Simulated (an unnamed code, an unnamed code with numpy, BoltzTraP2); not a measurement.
# Band extrema and thermoelectric coefficients of K3OF (invented, antiperovskite type), part 2 of 3

Aim: where do the bands of K3OF (invented, antiperovskite type) have their extrema, how heavy are electrons and holes, and what Seebeck coefficient follows?

unnamed code; DFT PBEsol, scalar-relativistic, plane waves, PAW.

So far, gap on the ground-state mesh (eV): step 2 (a first look on a coarse mesh) 0.897; step 3 (relaxing cell and atoms, k-mesh 6×6×6, smearing width 0.02 eV) 0.935. The relaxed cell has a = 5.042 Å (conventional setting).

### Step 6. Bands over the whole zone

A mesh of 10×10×10 points at fixed density shows where the extrema lie and feeds the interpolation.

The input, input.yaml:

```yaml
crystal:
  lattice:
    - [5.0419352997, 0.0, 0.0]
    - [0.0, 5.0419352997, 0.0]
    - [0.0, 0.0, 5.0419352997]
  atoms:
    - { symbol: F, position: [0.0, 0.0, 0.0] }
    - { symbol: O, position: [0.5, 0.5, 0.5] }
    - { symbol: K, position: [0.5, 0.5, 0.0] }
    - { symbol: K, position: [0.5, 0.0, 0.5] }
    - { symbol: K, position: [0.0, 0.5, 0.5] }
kpoints:
  mp_grid: { grid: [6, 6, 6] }
  band_path:
    path:
      - [[0.0, 0.0, 0.0], [0.0, 0.5, 0.0], [0.5, 0.5, 0.0], [0.0, 0.0, 0.0], [0.5, 0.5, 0.5], [0.0, 0.5, 0.0]]
      - [[0.5, 0.5, 0.5], [0.5, 0.5, 0.0]]
    npoints: 8
hamiltonian:
  xc: pbesol
scf:
  occupations: { method: gaussian, width: 0.01 }
  n_extra_bands: 11
output:
  eigenvalues: true
  boltztrap: { nscf_kmesh: [10, 10, 10] }
checkpoint:
  read: start.run
  write: ck
  compress: false
  write_wavefunctions: false
  write_every: 100000
```

On the command line:

```sh
dft run input.yaml --threads 4 --pin off --max-ram 9216MiB --backend cpu --events-out ev --progress --plain --runs-dir out
```

Numbers of over 12 decimals in the logs are rounded to 6 here.

What it wrote:

```text
Warning: checkpoint.read: basis.xc_grid differs: saved 2, current 1 (points along each axis for each point of the dense box; where the key is left out runs that use forces, runs that use the stress, dielectric runs by a finite field, finite-displacement phonons, runs of phonons.displacement_patterns under a GGA or a meta-GGA, phonons by method: dfpt, dielectric runs by the response, runs on support functions, runs on [...]
[...]
Crystal: 5 atoms, lattice volume = 128.172 Å³
Basis set: ecut = 420 eV, 2517 PW (Γ)
Bands: 31, of which v1, the nominal top of the filled ones, is band 20 counted from 1 (19 counted from 0)
Symmetry: 48 space group operations
[...]
k-points: 20 of 216
[...]
SCF iter   2: F=-5911.544960 eV  HF=-5911.544960 eV  |F-HF|=3.41e-8  |Δ(HF+E_count)|=   1.28e-6  Δρ=4.06e-6  dr2=1.41e-8  ethr=1.13e-10  ⟨swp⟩=5.3  Hψ=2162  notcnv=0
SCF 1 converged in 2 iterations: F = -5911.544960 eV  dr2 = 1.41e-8
[...]
NSCF: frozen V_eff on 50 k-points
[...]
SCF converged after 2 iterations
Free energy (F): -5911.544960 eV
[...]
Internal energy: -5911.544960 eV  (E = F + TS)
E sigma→0 (E₀):  -5911.544960 eV
Fermi energy:    4.212186 eV
[...]
--- Band table (eV; the first three rows and the last of 20) ---
  k-point 0: bands = [... 16 lower, 0.7281, 3.7443, 3.7443, 3.7443, 4.6799, 7.5919, 7.5919, 8.6217, ... 7 higher]
  k-point 1: bands = [... 16 lower, 0.7228, 3.4646, 3.7141, 3.7141, 4.9777, 7.5804, 7.8038, 8.7151, ... 7 higher]
  k-point 2: bands = [... 16 lower, 0.7119, 2.9973, 3.6559, 3.6559, 5.6733, 7.3159, 8.3473, 8.9475, ... 7 higher]
  k-point 19: bands = [... 16 lower, 0.6774, 2.5472, 2.5472, 2.5472, 7.4851, 8.7265, 8.7265, 8.7265, ... 7 higher]
```

It took 2.5 s on 4 threads of Intel Xeon Platinum 8488C (Sapphire Rapids), shared host; peak memory 0.47 GiB; 8.9 s of CPU time.

This step gave:

- free energy: -5911.5450 eV
- energy per atom: -1182.3090 eV
- gap on the ground-state mesh: 0.9356 eV
- direct gap on the ground-state mesh: 0.9356 eV

The electronic bands at the labelled points (eV, zero at the Fermi level of the run; v1 is the highest filled band, c1 the lowest empty one):

| point | v4 | v3 | v2 | v1 | c1 | c2 | c3 | c4 |
| --- | --- | --- | --- | --- | --- | --- | --- | --- |
| Γ | -3.48 | -0.47 | -0.47 | -0.47 | 0.47 | 3.38 | 3.38 | 4.41 |
| halfway | -3.50 | -0.99 | -0.53 | -0.53 | 1.08 | 3.29 | 3.84 | 4.61 |
| X | -3.51 | -1.43 | -0.58 | -0.58 | 2.23 | 2.48 | 4.53 | 4.89 |
| halfway | -3.52 | -1.47 | -1.08 | -0.64 | 2.61 | 2.93 | 4.38 | 5.16 |
| M | -3.52 | -1.52 | -1.52 | -0.70 | 3.41 | 3.65 | 3.65 | 4.97 |
| halfway | -3.50 | -1.06 | -1.00 | -0.59 | 1.59 | 3.58 | 3.92 | 4.81 |
| Γ | -3.48 | -0.47 | -0.47 | -0.47 | 0.47 | 3.38 | 3.38 | 4.41 |
| halfway | -3.53 | -1.13 | -1.07 | -1.07 | 2.03 | 3.99 | 3.99 | 4.42 |
| R | -3.54 | -1.67 | -1.67 | -1.67 | 3.27 | 4.51 | 4.51 | 4.51 |
| halfway | -3.52 | -1.53 | -1.15 | -1.13 | 2.89 | 3.33 | 4.44 | 4.71 |
| X | -3.51 | -1.43 | -0.58 | -0.58 | 2.23 | 2.48 | 4.53 | 4.89 |
| jump to R | -3.54 | -1.67 | -1.67 | -1.67 | 3.27 | 4.51 | 4.51 | 4.51 |
| halfway | -3.53 | -1.59 | -1.59 | -1.20 | 3.35 | 3.97 | 3.97 | 4.73 |
| M | -3.52 | -1.52 | -1.52 | -0.70 | 3.41 | 3.65 | 3.65 | 4.97 |

On this path the gap is direct, 0.94 eV, with the valence top at Γ and the conduction bottom at Γ.

### Step 7. Curvature at the band edges

The curvature is taken from levels at small steps around each extremum, in 13 directions and at two step lengths.

input.yaml, the sections that differ from step 6:

```yaml
kpoints:
  mp_grid: { grid: [6, 6, 6] }
output:
  eigenvalues: true
  eigenstates:
    kpoints:
      - [0.0, 0.0, 0.0]
      - [0.006419591, 0.0, 0.0]
      - [0.0, 0.006419591, 0.0]
      - [0.0, 0.0, 0.006419591]
      - [0.004539337, 0.004539337, 0.0]
      - [0.004539337, -0.004539337, 0.0]
      - [0.004539337, 0.0, 0.004539337]
      - [0.004539337, 0.0, -0.004539337]
      [... 98 more points cut here ...]
# crystal, hamiltonian, scf, checkpoint: as in step 6
```

What it wrote:

```text
[...]
Crystal: 5 atoms, lattice volume = 128.172 Å³
Basis set: ecut = 420 eV, 2517 PW (Γ)
Bands: 31, of which v1, the nominal top of the filled ones, is band 20 counted from 1 (19 counted from 0)
Symmetry: 48 space group operations
[...]
k-points: 20 of 216
[...]
SCF iter   2: F=-5911.544960 eV  HF=-5911.544960 eV  |F-HF|=3.41e-8  |Δ(HF+E_count)|=   1.28e-6  Δρ=4.06e-6  dr2=1.41e-8  ethr=1.13e-10  ⟨swp⟩=5.3  Hψ=2162  notcnv=0
SCF 1 converged in 2 iterations: F = -5911.544960 eV  dr2 = 1.41e-8
[...]
SCF converged after 2 iterations
Free energy (F): -5911.544960 eV
[...]
Internal energy: -5911.544960 eV  (E = F + TS)
E sigma→0 (E₀):  -5911.544960 eV
Fermi energy:    4.212186 eV
[...]
--- Band table (eV; the first three rows and the last of 20) ---
  k-point 0: bands = [... 16 lower, 0.7281, 3.7443, 3.7443, 3.7443, 4.6799, 7.5919, 7.5919, 8.6217, ... 7 higher]
  k-point 1: bands = [... 16 lower, 0.7228, 3.4646, 3.7141, 3.7141, 4.9777, 7.5804, 7.8038, 8.7151, ... 7 higher]
  k-point 2: bands = [... 16 lower, 0.7119, 2.9973, 3.6559, 3.6559, 5.6733, 7.3159, 8.3473, 8.9475, ... 7 higher]
  k-point 19: bands = [... 16 lower, 0.6774, 2.5472, 2.5472, 2.5472, 7.4851, 8.7265, 8.7265, 8.7265, ... 7 higher]
```

Wall time 2.9 s (4 threads); peak memory 0.54 GiB.

This step gave:

| Item | Value |
| --- | --- |
| gap | 0.9356 eV |
| least direct gap at the extrema | 0.9356 eV |

Principal masses from central differences at 0.008 and 0.03 1/Å; none where several bands meet, where no mass tensor could be fitted or where the gap at the point is too small for a parabola. Band extrema:

| band | point | k1 | k2 | k3 | valleys in the zone | degeneracy | E - E_VBM (eV) | direct gap there (eV) | m1 (m_e) | m2 (m_e) | m3 (m_e) | DOS mass of one valley (m_e) | conductivity mass (m_e) | non-parabolicity (1/eV) |
| --- | --- | --- | --- | --- | --- | --- | --- | --- | --- | --- | --- | --- | --- | --- |
| conduction | Γ | 0 | 0 | 0 | 1 | 1 | 0.9356 | 0.9356 | 0.478 | 0.478 | 0.478 | 0.478 | 0.478 | - |
| valence | Γ | 0 | 0 | 0 | 1 | 3 | 0 | 0.9356 | - | - | - | - | - | - |

Cartesian directions of the cell. Directional masses, by row:

```
      band  point  branch from the edge  offset from the edge (eV)  m along 100 (m_e)  m along 010 (m_e)  m along 001 (m_e)  m along 110 (m_e)  m along 101 (m_e)  m along 011 (m_e)  m along 111 (m_e)
conduction      Γ                     1                          0              0.478              0.478              0.478              0.478              0.478              0.478              0.478
   valence      Γ                     1                          0               4.86               4.86               4.86               4.86               4.86               4.86               1.48
   valence      Γ                     2                          0               4.86               4.86               4.86                1.1                1.1                1.1               1.48
   valence      Γ                     3                          0              0.475              0.475              0.475              0.717              0.717              0.717              0.862
```

Band alignment, in eV, zero at the valence-band maximum:

```csv
,energy (eV)
conduction Γ,0.94
valence Γ,0.00
valence Γ,0.00
valence Γ,0.00
```

The refined gap is 0.936 eV, within a few meV of the value on the ground-state mesh. The valence top is threefold here, which spin–orbit coupling would split.

### Step 8. Boltzmann transport at constant relaxation time

The bands are interpolated by star functions and summed on a fine mesh. With rigid bands and one relaxation time τ, the Seebeck coefficient is free of τ and the conductivities scale with it.

This step: DFT PBEsol, scalar-relativistic, plane waves, PAW (unnamed code with numpy post-processing).

This step gave:

| Item | Value |
| --- | --- |
| hole density-of-states mass at 300 K | 5.38 m_e, all valleys |
| electron density-of-states mass at 300 K | 0.48 m_e, all valleys; rough where light |
| gap used | 0.9356 eV |

Rigid bands, constant relaxation time; rows that the mesh does not resolve are left out; x, y and z agree. Transport, by row, the first 40 of 48 rows:

| T (K) | doping (cm^-3, + holes) | mu - E_VBM (eV) | S x (uV/K) | sigma/tau x (1/(Ω m s)) | kappa_e/tau x (W/(m K s)) | S² sigma/tau x (W/(m K² s)) | R_H, B along z (cm³/C) | Lorenz number (1e-8 V²/K²) | conductivity mass (m_e) | minority/majority carriers | mean S with tau ~ 1/DOS (uV/K) |
| --- | --- | --- | --- | --- | --- | --- | --- | --- | --- | --- | --- |
| 300 | -1.00e21 | 1.548 | -17.4 | 4.19e19 | 3.04e14 | 1.27e10 | -0.00624 | 2.42 | 0.673 | 3.10e-27 | -8.5 |
| 300 | -3.00e20 | 1.232 | -37.6 | 1.39e19 | 9.97e13 | 1.97e10 | -0.0208 | 2.38 | 0.607 | 2.10e-21 | -22.2 |
| 300 | -1.00e20 | 1.084 | -69.8 | 5.02e18 | 3.42e13 | 2.45e10 | -0.0624 | 2.27 | 0.561 | 1.90e-18 | -41.1 |
| 300 | -3.00e19 | 0.9977 | -132.2 | 1.60e18 | 9.97e12 | 2.80e10 | -0.208 | 2.07 | 0.527 | 1.80e-16 | -91 |
| 300 | -1.00e19 | 0.9505 | -209.6 | 5.50e17 | 3.21e12 | 2.41e10 | -0.625 | 1.95 | 0.513 | 3.40e-15 | -160.6 |
| 300 | -3.00e18 | 0.9123 | -306.3 | 1.67e17 | 9.47e11 | 1.57e10 | -2.08 | 1.89 | 0.506 | 4.90e-14 | -254.2 |
| 300 | -1.00e18 | 0.8818 | -398.8 | 5.59e16 | 3.14e11 | 8.88e9 | -6.25 | 1.87 | 0.504 | 4.80e-13 | -345.8 |
| 300 | -1.00e17 | 0.8213 | -596.3 | 5.60e15 | 3.13e10 | 1.99e9 | -62.5 | 1.86 | 0.504 | 5.00e-11 | -542.8 |
| 300 | 1.00e17 | 0.2081 | 923.8 | 1.65e15 | 1.04e10 | 1.41e9 | 29.6 | 2.11 | 1.71 | 5.00e-11 | 850.2 |
| 300 | 1.00e18 | 0.1486 | 725.4 | 1.65e16 | 1.04e11 | 8.68e9 | 2.96 | 2.11 | 1.71 | 5.00e-13 | 651.8 |
| 300 | 3.00e18 | 0.1201 | 630.8 | 4.95e16 | 3.13e11 | 1.97e10 | 0.986 | 2.11 | 1.71 | 5.60e-14 | 557.2 |
| 300 | 1.00e19 | 0.0888 | 527.3 | 1.65e17 | 1.05e12 | 4.59e10 | 0.294 | 2.11 | 1.71 | 5.00e-15 | 453.6 |
| 300 | 3.00e19 | 0.0598 | 433.3 | 4.96e17 | 3.14e12 | 9.30e10 | 0.097 | 2.11 | 1.71 | 5.40e-16 | 359.5 |
| 300 | 1.00e20 | 0.0268 | 331.8 | 1.66e18 | 1.06e13 | 1.82e11 | 0.0279 | 2.13 | 1.7 | 4.50e-17 | 257.9 |
| 300 | 3.00e20 | -0.0068 | 243.7 | 4.97e18 | 3.21e13 | 2.95e11 | 0.00833 | 2.15 | 1.7 | 4.10e-18 | 170.1 |
| 300 | 1.00e21 | -0.053 | 160.8 | 1.62e19 | 1.06e14 | 4.20e11 | 0.00191 | 2.17 | 1.73 | 2.10e-19 | 93.4 |
| 600 | -1.00e21 | 1.544 | -34.9 | 4.16e19 | 5.91e14 | 5.07e10 | -0.00625 | 2.37 | 0.677 | 1.10e-13 | -16.8 |
| 600 | -3.00e20 | 1.224 | -73 | 1.38e19 | 1.88e14 | 7.37e10 | -0.0208 | 2.26 | 0.611 | 1.80e-10 | -44.2 |
| 600 | -1.00e20 | 1.068 | -128.3 | 4.91e18 | 6.19e13 | 8.08e10 | -0.0626 | 2.1 | 0.574 | 1.10e-8 | -85.9 |
| 600 | -3.00e19 | 0.9643 | -211.5 | 1.54e18 | 1.81e13 | 6.87e10 | -0.209 | 1.96 | 0.551 | 2.80e-7 | -160.8 |
| 600 | -1.00e19 | 0.8946 | -299.2 | 5.20e17 | 5.94e12 | 4.65e10 | -0.626 | 1.91 | 0.542 | 3.20e-6 | -245 |
| 600 | -3.00e18 | 0.8277 | -400.3 | 1.57e17 | 1.78e12 | 2.51e10 | -2.09 | 1.89 | 0.539 | 3.90e-5 | -344.8 |
| 600 | -1.00e18 | 0.7695 | -493.9 | 5.24e16 | 6.04e11 | 1.28e10 | -6.26 | 1.92 | 0.538 | 3.60e-4 | -438.2 |
| 600 | -1.00e17 | 0.6516 | -669 | 5.48e15 | 1.94e11 | 2.45e9 | -59.2 | 5.89 | - | 0.034 | -632.7 |
| 600 | 1.00e17 | 0.4774 | 813.5 | 1.80e15 | 4.21e11 | 1.19e9 | -4.61 | 38.9 | - | 0.034 | -615.6 |
| 600 | 1.00e18 | 0.3602 | 823.2 | 1.56e16 | 2.01e11 | 1.06e10 | 1.81 | 2.15 | 1.8 | 3.70e-4 | 672.2 |
| 600 | 3.00e18 | 0.3033 | 730.8 | 4.68e16 | 4.80e11 | 2.50e10 | 0.613 | 1.71 | 1.81 | 4.10e-5 | 664.6 |
| 600 | 1.00e19 | 0.241 | 627.4 | 1.56e17 | 1.55e12 | 6.14e10 | 0.184 | 1.66 | 1.81 | 3.70e-6 | 571.5 |
| 600 | 3.00e19 | 0.1839 | 532.9 | 4.68e17 | 4.64e12 | 1.33e11 | 0.0611 | 1.65 | 1.81 | 4.10e-7 | 478.2 |
| 600 | 1.00e20 | 0.1207 | 429.7 | 1.56e18 | 1.54e13 | 2.88e11 | 0.0181 | 1.65 | 1.81 | 3.60e-8 | 376.2 |
| 600 | 3.00e20 | 0.0611 | 336.7 | 4.66e18 | 4.60e13 | 5.28e11 | 0.00583 | 1.65 | 1.82 | 3.80e-9 | 286.3 |
| 600 | 1.00e21 | -0.0105 | 237.8 | 1.53e19 | 1.50e14 | 8.67e11 | 0.00158 | 1.63 | 1.84 | 2.80e-10 | 198.5 |
| 900 | -1.00e21 | 1.537 | -52.1 | 4.12e19 | 8.53e14 | 1.12e11 | -0.00626 | 2.3 | 0.684 | 5.10e-9 | -25.8 |
| 900 | -3.00e20 | 1.21 | -104.4 | 1.37e19 | 2.63e14 | 1.49e11 | -0.0209 | 2.14 | 0.619 | 1.20e-6 | -66.6 |
| 900 | -1.00e20 | 1.04 | -172.7 | 4.80e18 | 8.68e13 | 1.43e11 | -0.0627 | 2.01 | 0.588 | 3.10e-5 | -124.2 |
| 900 | -3.00e19 | 0.9135 | -263.9 | 1.48e18 | 2.61e13 | 1.03e11 | -0.209 | 1.96 | 0.572 | 5.30e-4 | -209.8 |
| 900 | -1.00e19 | 0.8186 | -352.1 | 5.01e17 | 1.01e13 | 6.21e10 | -0.622 | 2.24 | 0.565 | 0.0054 | -298.1 |
| 900 | -3.00e18 | 0.7257 | -428.3 | 1.61e17 | 7.74e12 | 2.96e10 | -1.91 | 5.33 | - | 0.056 | -394.7 |
| 900 | -1.00e18 | 0.6616 | -406.5 | 7.64e16 | 1.20e13 | 1.26e10 | -3.76 | 17.4 | - | 0.29 | -462 |
| 900 | -1.00e17 | 0.6185 | -268.1 | 5.11e16 | 1.69e13 | 3.67e9 | -4.8 | 36.8 | - | 0.88 | -503.5 |

Mean of the diagonal. The Seebeck coefficient by p-type doping:

```
p-type doping (cm^-3)  300 K (μV/K)  600 K (μV/K)  900 K (μV/K)
               1.0e17           924           814          -212
               1.0e18           725           823           110
               3.0e18           631           731           528
               1.0e19           527           627           638
               3.0e19           433           533           568
               1.0e20           332           430           468
               3.0e20           244           337           374
               1.0e21           161           238           271
```

The density of states has structure finer than the step of the table below, so its rows give means over 0.1 eV, whole bins alone (the curve runs from -1.5 to 2.42 eV). Peaks (eV: height): -1.02: 9.07, -0.78: 5.61, -0.74: 5.46, -0.16: 8.02.

Table of density of states by energy, zero at the valence-band maximum; means over each step:

```
energy (eV)  density of states (states/eV/cell)
       -1.3                                   0
       -1.2                               0.639
       -1.1                                4.44
       -1.0                                8.57
       -0.9                                5.95
       -0.8                                4.87
       -0.7                                4.26
       -0.6                                3.99
       -0.5                                4.19
       -0.4                                4.47
       -0.3                                5.09
       -0.2                                7.43
       -0.1                                5.36
        0.0                               0.756
        0.1                                   0
        0.2                                   0
        0.3                                   0
        0.4                                   0
        0.5                                   0
        0.6                                   0
        0.7                                   0
        0.8                                   0
        0.9                             0.00470
        1.0                              0.0752
        1.1                               0.145
        1.2                               0.194
        1.3                               0.244
        1.4                               0.289
        1.5                               0.333
        1.6                               0.377
        1.7                               0.427
        1.8                               0.486
        1.9                               0.536
        2.0                               0.593
        2.1                               0.643
        2.2                               0.683
        2.3                               0.724
```

The hot, lightly doped rows show conduction by both carriers. Its onset is set by the gap, which a semilocal level does not get right.

Settings: bands on 10×10×10 points, 416 star functions (5 a point), sums on 70×70×70; no shift of the gap.

The thermal density-of-states mass of electrons, 0.48 mₑ, agrees with 0.48 mₑ from the curvature and the valley count.

(Part 2 of 3 ends here.)

[Launcher and loader lines and one remark on files are left out of these logs.]

[Logs are printed without paths, hosts, clocks, repeated set-up lines and the standing remarks that a program may print on its own settings, such as how far it seeks lower states.]

[Hosts, paths, dates, database ids (printed as entryN), source tags and the programs' standing remarks are cut or masked in the printed files.]
